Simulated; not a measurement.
# SnSe2 monolayer (1T): optical mode 4 A2u against strain, fitted and tested on a withheld row

System: SnSe2 monolayer (1T), 1 Sn and 2 Se in the cell. From the study “SnSe2 monolayer (1T) under biaxial strain in the plane of the sheet”.

Method: DFT PBE, scalar-relativistic, plane waves, PAW; PAW set soft_1. Settings shared by all rows: cutoff 420 eV. These are harmonic frequencies at zero temperature: anharmonic shifts, linewidths and thermal expansion are left out. Spin-orbit coupling is left out, which can matter for the heavy elements here. The starting cell was built on a prototype and not taken from a measurement. Only the zone centre was solved, so an instability at another wavevector cannot show here. In a sheet the LO-TO splitting vanishes at the zone centre, so no such term is missing here.

Optical modes are counted from below at rest and tracked from member to member by their patterns, and modes that stay within 0.3 cm⁻¹ of each other stand once; labels, where given, are those at rest; the cell is clamped and the atoms are relaxed.

Results; the value marked ? is withheld:

```
strain (%)  optical mode 4 A2u (cm⁻¹)
        -3                     262.29
        -2                     257.50
        -1                     252.72
         0                     247.97
         1                     243.24
         2                     238.53
         3                     233.82
         4                          ?
         5                     224.40
```

Fit the rows given and predict the optical mode 4 A2u at strain = 4 %.

**Law.** A mode that keeps its pattern shifts smoothly with strain, linearly at first; a cubic holds the slope and its change. In symbols, ω = c0 + c1 x + c2 x² + c3 x³, x in %, with optical mode 4 A2u in cm⁻¹.

**Fit.** Least squares on 8 rows gives c0 = 247.973, c1 = -4.7377, c2 = 0.0091934 and c3 = -9.0776e-4.

```csv
strain (%),computed,fit,computed − fit
-3,262.29,262.293,-0.003
-2,257.50,257.492,0.008
-1,252.72,252.721,-0.001
0,247.97,247.973,-0.003
1,243.24,243.244,-0.004
2,238.53,238.527,0.003
3,233.82,233.818,0.002
5,224.40,224.401,-0.001
```

At zero strain the mode shifts by -4.74 cm⁻¹, or -1.91 %, for each percent of strain.

**Prediction.** At strain = 4 % the law predicts 229.111 cm⁻¹. The computed value is 229.12 cm⁻¹, 0.009 above the prediction (under 0.1 % of it). The row lies between fitted rows, so this is an interpolation. The miss is 2.4 times the rms residual of the fit, 0.004.

Wall times in the study that this comes from, which may hold more runs than are used here (PBE, SnSe2, 3 atoms, cutoff 420 eV), all on 4 threads of Arm Neoverse V2, shared host:

| run | k-mesh | runs | wall time |
| --- | --- | --- | --- |
| cell relaxation | 6×6×1 | 1 | 9.1 s |
| cell relaxation | 9×9×1 | 2 | 12 to 13 s each |
| DFPT phonons | 9×9×1 | 9 | 45 to 54 s each |
| relaxation of atoms | 9×9×1 | 8 | 8.1 to 12 s each |

[Logs are printed without paths, hosts, clocks, repeated set-up lines and the standing remarks that a program may print on its own settings, such as how far it seeks lower states.]

[Hosts, paths, dates, database ids (printed as entryN), source tags and the programs' standing remarks are cut or masked in the printed files.]
